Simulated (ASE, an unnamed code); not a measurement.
# A ladder of settings on fluorite-type CaF2, an end member of the CaF2–CdF2 series (96 atoms), part 2 of 3

Aim: see how far forces, energy, pressure and gap of fluorite-type CaF2, an end member of the CaF2–CdF2 series (96 atoms) move when the settings change, and what each change costs. A setting counts as converged where the r.m.s. difference of forces stays under 1 % of the r.m.s. force.

unnamed code; Kohn-Sham DFT, PBE, PAW (set soft_2), plane waves.

The cell: 32 Ca and 64 F. The Brillouin zone is sampled at Γ only, in a cell whose shortest periodic width is 11 Å.

So far. Step 3 (Functional revPBE): Forces differ from the reference by 19 meV/Å r.m.s., 2.5 % of their size; the pressure by +3.2 GPa and the gap by +0.26 eV. Step 4 (Support functions medium): Forces differ from the reference by 0.57 meV/Å r.m.s., 0.074 % of their size, well within a tolerance of 1 %; the energy by -5.2 meV/atom. It took 2.2 min and 13 cycles; the reference's time can't be set against it, since the two runs asked for unlike analyses.

## (5) Accuracy high

The program's preset is set to high. The cutoff stays at 420 eV, so this doesn't test the plane-wave basis.

This step: Kohn-Sham DFT, PBE, PAW (set soft_2), plane waves (unnamed code).

input.yaml reads:

```yaml
crystal:
  lattice:
    - [10.926, 0.0, 0.0]
    - [0.0, 10.926, 0.0]
    - [0.0, 0.0, 10.926]
  atoms:
    [... the 96 atom lines of step 2 ...]
kpoints:
  mp_grid: { grid: [1, 1, 1] }
hamiltonian:
  xc: pbe
scf:
  occupations: { method: fermi_dirac, width: 0.025 }
output:
  forces: true
  stress: true
  populations: true
  dos:
    method: { smearing: { sigma: 0.1 } }
    de: 0.1
    projected: { site_lists: { Ca: [Ca], F: [F] } }
  eigenvalues: true
accuracy: high
```

Launch:

```console
> dft run input.yaml --threads 8 --pin off --max-ram 15872MiB --backend cpu --events-out ev --progress --plain --runs-dir out
```

Numbers of over 12 decimals in the logs are rounded to 6 here.

What it wrote:

```text
[...]
Crystal: 96 atoms, lattice volume = 1304.318 Å³
Basis set: ecut = 420 eV, 25533 PW (Γ), exchange–correlation on 180×180×180 points (8 copies of the dense FFT grid, shifted against one another)
Bands: 480, of which v1, the nominal top of the filled ones, is band 384 counted from 1 (383 counted from 0)
Symmetry: 1 space group operations
[...]
k-points: 1
[...]
SCF iter   1: F=—  HF=-110066.087408 eV  |F-HF|=—  |Δ(HF+E_count)|=         —  Δρ=9.47e-4  dr2=1.07e-2  ethr=1.77e-3  ⟨swp⟩=7.0  Hψ=2060  notcnv=0  defer=78
[...]
SCF iter   9: F=—  HF=-110066.103640 eV  |F-HF|=—  |Δ(HF+E_count)|=   7.01e-9  Δρ=6.78e-7  dr2=4.71e-9  ethr=7.59e-12  ⟨swp⟩=2.0  Hψ=743  notcnv=0
SCF iter  10: F=-110066.103640 eV  HF=-110066.103640 eV  |F-HF|=4.07e-10  |Δ(HF+E_count)|=   8.00e-9  Δρ=1.47e-7  dr2=2.81e-10  ethr=1.00e-12  ⟨swp⟩=4.0  Hψ=1423  notcnv=0
SCF 1 converged in 10 iterations: F = -110066.103640 eV  dr2 = 2.81e-10
[...]
SCF converged after 10 iterations
Free energy (F): -110066.103640 eV
[...]
Internal energy: -110066.103640 eV  (E = F + TS)
E sigma→0 (E₀):  -110066.103640 eV
Fermi energy:    7.230014 eV
[...]
Σ components = -110066.103640   (vs F -110066.103640, Δ=0.00e0)
--- Forces (eV/Å), atoms counted from 1 ---
  atom   1  Ca     0.15026751    -0.17315939     0.51325227
  atom   2  F     -0.05781649     0.56777415     0.21763148
  atom   3  F      0.55140666    -0.00339627     0.53304736
  atom   4  Ca     0.84967034     0.78541867     0.40747824
[...]
atom  96  F     -0.36643605     0.24780270     0.02100951
  max |Σ_I F_I| component: 7.71e-6 eV/Å
--- Stress (GPa, compression-positive) ---
        4.903645       0.256877      -0.182252
        0.256877       4.845030      -0.628699
       -0.182252      -0.628699       4.621319
  P = ⅓ Tr σ = 4.7900 GPa (47.900 kbar)
--- Band table (eV) ---
[...]
--- Löwdin populations: 96 sites ---
  site symbol       q [e]
     0     Ca      8.2566
     1      F      7.7670
     2      F      7.7672
[...]
95      F      7.7675
  spilling = 0.008792 (of n_electrons = 768.000000)
```

The job ended after 20 s (8 threads of Arm Neoverse V1, shared host; peak memory 2.1 GiB).

Forces differ from the reference by 0.01 meV/Å r.m.s., 0.0013 % of their size, well within a tolerance of 1 %.

## (6) Cutoff 500 eV

A higher cutoff tests whether the basis of the reference is converged. It goes from 420 to 500 eV.

Changes to input.yaml since step 5:

```diff
@@ -22,2 +22,3 @@
   eigenvalues: true
-accuracy: high
+basis:
+  ecutwfc: "500 eV"
```

What it wrote:

```text
[...]
Crystal: 96 atoms, lattice volume = 1304.318 Å³
Basis set: ecut = 500 eV, 33059 PW (Γ), exchange–correlation on 160×160×160 points (8 copies of the dense FFT grid, shifted against one another)
Bands: 480, of which v1, the nominal top of the filled ones, is band 384 counted from 1 (383 counted from 0)
Symmetry: 1 space group operations
[...]
k-points: 1
[...]
SCF iter   1: F=—  HF=-110066.352393 eV  |F-HF|=—  |Δ(HF+E_count)|=         —  Δρ=1.48e-3  dr2=1.40e-2  ethr=1.77e-3  ⟨swp⟩=7.0  Hψ=2060  notcnv=0  defer=78
[...]
SCF iter   7: F=—  HF=-110066.368309 eV  |F-HF|=—  |Δ(HF+E_count)|=   1.29e-6  Δρ=6.40e-6  dr2=3.48e-7  ethr=3.45e-10  ⟨swp⟩=2.0  Hψ=708  notcnv=0  defer=89
SCF iter   8: F=-110066.368310 eV  HF=-110066.368310 eV  |F-HF|=3.02e-8  |Δ(HF+E_count)|=   1.90e-7  Δρ=3.25e-6  dr2=9.17e-8  ethr=1.30e-11  ⟨swp⟩=15.0  Hψ=2921  notcnv=0
SCF 1 converged in 8 iterations: F = -110066.368310 eV  dr2 = 9.17e-8
[...]
SCF converged after 8 iterations
Free energy (F): -110066.368310 eV
[...]
Internal energy: -110066.368310 eV  (E = F + TS)
E sigma→0 (E₀):  -110066.368310 eV
Fermi energy:    7.230453 eV
[...]
Σ components = -110066.368310   (vs F -110066.368310, Δ=0.00e0)
--- Forces (eV/Å), atoms counted from 1 ---
  atom   1  Ca     0.15009349    -0.17287462     0.51299622
  atom   2  F     -0.05782826     0.56744628     0.21745332
  atom   3  F      0.55173929    -0.00347286     0.53274629
  atom   4  Ca     0.85001454     0.78566313     0.40792915
[...]
atom  96  F     -0.36630566     0.24732369     0.02074576
  max |Σ_I F_I| component: 2.42e-5 eV/Å
--- Stress (GPa, compression-positive) ---
        4.909878       0.256971      -0.182382
        0.256971       4.851797      -0.628861
       -0.182382      -0.628861       4.628072
  P = ⅓ Tr σ = 4.7966 GPa (47.966 kbar)
--- Band table (eV) ---
[...]
--- Löwdin populations: 96 sites ---
  site symbol       q [e]
     0     Ca      8.2570
     1      F      7.7658
     2      F      7.7660
[...]
95      F      7.7664
  spilling = 0.008870 (of n_electrons = 768.000000)
```

Run time: 19 s. Hardware: 8 threads; peak memory 2.4 GiB.

Forces differ from the reference by 0.35 meV/Å r.m.s., 0.046 % of their size, well within a tolerance of 1 %; the energy by -2.8 meV/atom.

## (7) A changed input

A doubtful change is made on purpose, to see how the program answers.

This step: Kohn-Sham DFT, PBE+U, PAW (set soft_2), plane waves (unnamed code).

input.yaml, the sections that differ from step 6:

```yaml
hamiltonian:
  xc: pbe
  hubbard: { sites: [{ species: Ca, l: p, u_eff: 20.0 }] }
scf:
  occupations: { method: fermi_dirac, width: 0.025 }
  max_iter: 75
output:
  forces: true
# crystal, kpoints: as in step 6
# basis: removed
```

What it wrote:

```text
Ca: projections on atomic orbitals take those of the free atom [Ne] 3s2 3p6 4s2, of charge +0.00 (hamiltonian.pseudopotentials.projection_atoms); the dataset's partial waves leave at most 2.9e-7 of an orbital's norm unspanned inside its sphere
Ca: the file doesn't list 4p, so it is added from the neutral free atom; the dataset's partial waves leave at most 9.7e-4 of an orbital's norm unspanned inside its sphere
F: projections on atomic orbitals take those of the free atom [He] 2s2 2p5, of charge +0.00 (hamiltonian.pseudopotentials.projection_atoms); the dataset's partial waves leave at most 1.6e-8 of an orbital's norm unspanned inside its sphere
[...]
Crystal: 96 atoms, lattice volume = 1304.318 Å³
Basis set: ecut = 420 eV, 25533 PW (Γ), exchange–correlation on 150×150×150 points (8 copies of the dense FFT grid, shifted against one another)
Bands: 480, of which v1, the nominal top of the filled ones, is band 384 counted from 1 (383 counted from 0)
Symmetry: 1 space group operations
[...]
k-points: 1
[...]
SCF iter   1: F=—  HF=-109982.769717 eV  |F-HF|=—  |Δ(HF+E_count)|=         —  Δρ=1.16e-1  dr2=2.07e2  ethr=3.10e-3  ⟨swp⟩=11.0  Hψ=2698  notcnv=0
[...]
SCF iter  11: F=-109922.341733 eV  HF=-109922.341733 eV  |F-HF|=1.88e-9  |Δ(HF+E_count)|=   1.06e-7  Δρ=1.60e-6  dr2=2.94e-8  ethr=1.30e-11  ⟨swp⟩=4.0  Hψ=1597  notcnv=0
SCF 1 converged in 11 iterations: F = -109922.341733 eV  dr2 = 2.94e-8
[...]
SCF converged after 11 iterations
Free energy (F): -109922.341733 eV
[...]
Internal energy: -109922.341733 eV  (E = F + TS)
E sigma→0 (E₀):  -109922.341733 eV
Fermi energy:    7.741284 eV
[...]
--- Forces (eV/Å), atoms counted from 1 ---
  atom   1  Ca     0.24829994    -0.43350305     0.73815012
  atom   2  F     -0.13818352     0.53423336     0.31766538
  atom   3  F      0.53132470     0.00093520     0.60860331
  atom   4  Ca     0.80664686     0.66785517    -0.00145324
  atom   5  F     -0.95282627     0.03873202     0.00697494
  atom   6  F      0.59359384    -0.23660884    -1.88812833
  atom   7  Ca    -0.83737931    -0.36483463     0.57695039
  atom   8  F     -1.35381933    -0.66625866     1.53912398
  atom   9  F     -0.28097057    -0.38437577    -0.11197276
  atom  10  Ca    -0.74228946     0.24034021     1.93641749
  atom  11  F      0.26200749     0.37492539    -0.43784495
  atom  12  F      0.56508548     0.86819597    -0.45589796
  atom  13  Ca    -0.95780166    -1.34094880     0.46297180
  atom  14  F     -0.23571671     0.19827048     0.28133728
[...]
atom  95  F      0.40748046     0.01811141     0.72422900
  atom  96  F     -0.27301263     0.12599940     0.11560037
  max |Σ_I F_I| component: 5.56e-5 eV/Å
Occupation matrices written to <dir>
```

Run time: 17 s. Hardware: 8 threads; peak memory 2 GiB; 2.1 min of CPU time.

The run converged on the changed input; its numbers don't describe the system as set up.

The fault in the input: an enormous U (hamiltonian.hubbard = {"sites": [{"species": "Ca", "l": "p", "u_eff": 20.0}]}). The fix is to take out hamiltonian.hubbard.

How far it lies from the reference, the plane-wave single point:

- r.m.s. difference of force components: 118.8 meV/Å
- longest difference of force vectors: 427.7 meV/Å
- force difference over r.m.s. force: 15.6 %

## (8) The ladder side by side

Differences are against the plane-wave reference (Kohn-Sham DFT, PBE, PAW (set soft_2), plane waves), whose r.m.s. force component is 0.761 eV/Å. Energies are set beside the reference only for runs with its functional, potentials and electron count. The program adds a Pulay correction for the finite basis to its stress, so pressure follows the cutoff otherwise than in a code without one. Times are for 8 threads of Arm Neoverse V1, shared host. The reference's time includes ELF and grids, which some other runs skip.

```
                     run  Δ force, r.m.s. (meV/Å)  share of r.m.s. force (%)  Δ energy (meV/atom)  Δ pressure (GPa)  Δ gap (eV)  cycles     time  host memory (GiB)
               reference                        -                          -                    -                 -           -       8     17 s                1.9
       functional revPBE                     18.7                       2.45                    -              3.17       0.265       9     17 s                1.9
support functions medium                    0.567                     0.0744                -5.16           -0.0104     -0.0021      13  2.2 min                4.6
           accuracy high                     0.01                     0.0013                    0                 0           0      10     20 s                2.1
           cutoff 500 eV                     0.35                      0.046                -2.76            0.0065     -2.0e-4       8     19 s                2.4
```

## (9) The reference in detail

With the settings judged, the reference run is read for its physics.

Length of the force by element:

```
element  coordination  atoms  mean length of the force (eV/Å)  spread  least  most
     Ca           all     32                             1.36   0.638  0.562  3.94
      F           all     64                             1.04   0.622  0.143  3.68
```

Löwdin charges by element (they lack the spilled electrons, 0.070 e an atom on average):

```
element  coordination  atoms  mean charge (e)  spread   least    most
     Ca           all     32             1.74  0.0018    1.74    1.75
      F           all     64           -0.766   0.002  -0.770  -0.758
```

Density of states as counts of states in windows of 1 eV (from the Fermi level), total and the larger projections:

```
from (eV)  to (eV)  total    F p
      -14       -8    0.0    0.0
       -8       -7    0.9    0.8
       -7       -6   64.4   60.9
       -6       -5  147.8  141.5
       -5       -4  120.1  117.0
       -4       -3   50.7   49.9
       -3       -2    0.1    0.1
       -2        2    0.0    0.0
        2        3    0.2    0.0
        3        4    8.4    0.3
        4        5   46.0    1.4
```

Between -26 and -14 eV lie 320 more states.

The stored curve holds about 704 of the 768 electrons; the rest, give or take the few that broadening carries across the Fermi level, lie in deeper levels below its range.

The levels nearest the highest filled one (over half full), pooled over k-points and spins:

```
level less the highest filled one (eV)  occupation
                                -0.369           2
                                -0.333           2
                                -0.276           2
                                -0.232           2
                                -0.123           2
                                     0           2
                                  6.34           0
                                  6.99           0
                                  7.06           0
                                  7.17           0
                                  7.21           0
                                  7.29           0
```

Valence density in the ac plane at fractional y = 0.115, with atoms of F within 0.2 Å of it. It is the smooth field of the valence electrons, not physical close to the nuclei.

Values in units of 1e0 e/Å³, 13 rows by 16 columns, each cell a mean:
```
0.1 0.9 1.6 0.2 0.1 0.6 1.1 0.2 0.1 0.4 0.5 0.1 0.1 0.4 0.6 0.1
0.2 3.7 6.8 0.6 0.2 3.5 7.2 0.6 0.2 3.9 6.4 0.5 0.2 3.6 5.5 0.5
0.1 0.3 0.5 0.2 0.1 0.5 0.7 0.1 0.1 0.9 1.4 0.2 0.1 0.7 0.9 0.2
0.1 0.2 0.3 0.2 0.1 0.3 0.3 0.1 0.1 0.5 0.5 0.1 0.1 0.2 0.3 0.1
0.1 2.7 6.2 0.6 0.2 4.3 5.6 0.4 0.3 5.1 5.1 0.3 0.2 3.2 5.8 0.5
0.1 1.0 2.0 0.3 0.1 1.6 2.1 0.2 0.1 1.0 1.0 0.1 0.1 1.3 2.2 0.3
0.1 0.2 0.2 0.1 0.0 0.1 0.1 0.1 0.1 0.1 0.1 0.0 0.0 0.1 0.2 0.1
0.3 3.9 3.7 0.2 0.1 0.9 3.0 0.5 0.2 2.9 2.4 0.2 0.3 3.9 3.0 0.2
0.2 3.1 3.0 0.2 0.1 1.8 6.0 0.9 0.3 4.3 3.6 0.2 0.3 3.6 2.7 0.2
0.1 0.1 0.1 0.1 0.1 0.2 0.3 0.1 0.1 0.2 0.2 0.1 0.1 0.1 0.1 0.1
0.1 1.3 1.7 0.2 0.3 3.5 3.3 0.2 0.1 1.6 2.0 0.2 0.1 1.6 2.6 0.3
0.2 4.3 5.6 0.4 0.2 3.2 3.0 0.2 0.2 3.9 4.9 0.3 0.2 3.1 5.3 0.5
0.1 0.3 0.4 0.1 0.0 0.1 0.1 0.1 0.1 0.2 0.3 0.1 0.1 0.2 0.2 0.1
```
Columns run along a (10.9 Å), rows up along c (10.9 Å). Atoms in or near the plane, at fractional coordinates: F at (0.12, 0.12), F at (0.36, 0.15), F at (0.39, 0.36), F at (0.11, 0.38), F at (0.13, 0.63), F at (0.37, 0.62), F at (0.38, 0.88), F at (0.13, 0.89), F at (0.62, 0.13), F at (0.88, 0.13), F at (0.86, 0.38), F at (0.61, 0.37), F at (0.62, 0.64), F at (0.88, 0.62) and more.

(Continued in part 3 of 3.)

[Logs are printed without paths, hosts, clocks, repeated set-up lines and the standing remarks that a program may print on its own settings, such as how far it seeks lower states.]

[Hosts, paths, dates, database ids (printed as entryN), source tags and the programs' standing remarks are cut or masked in the printed files.]
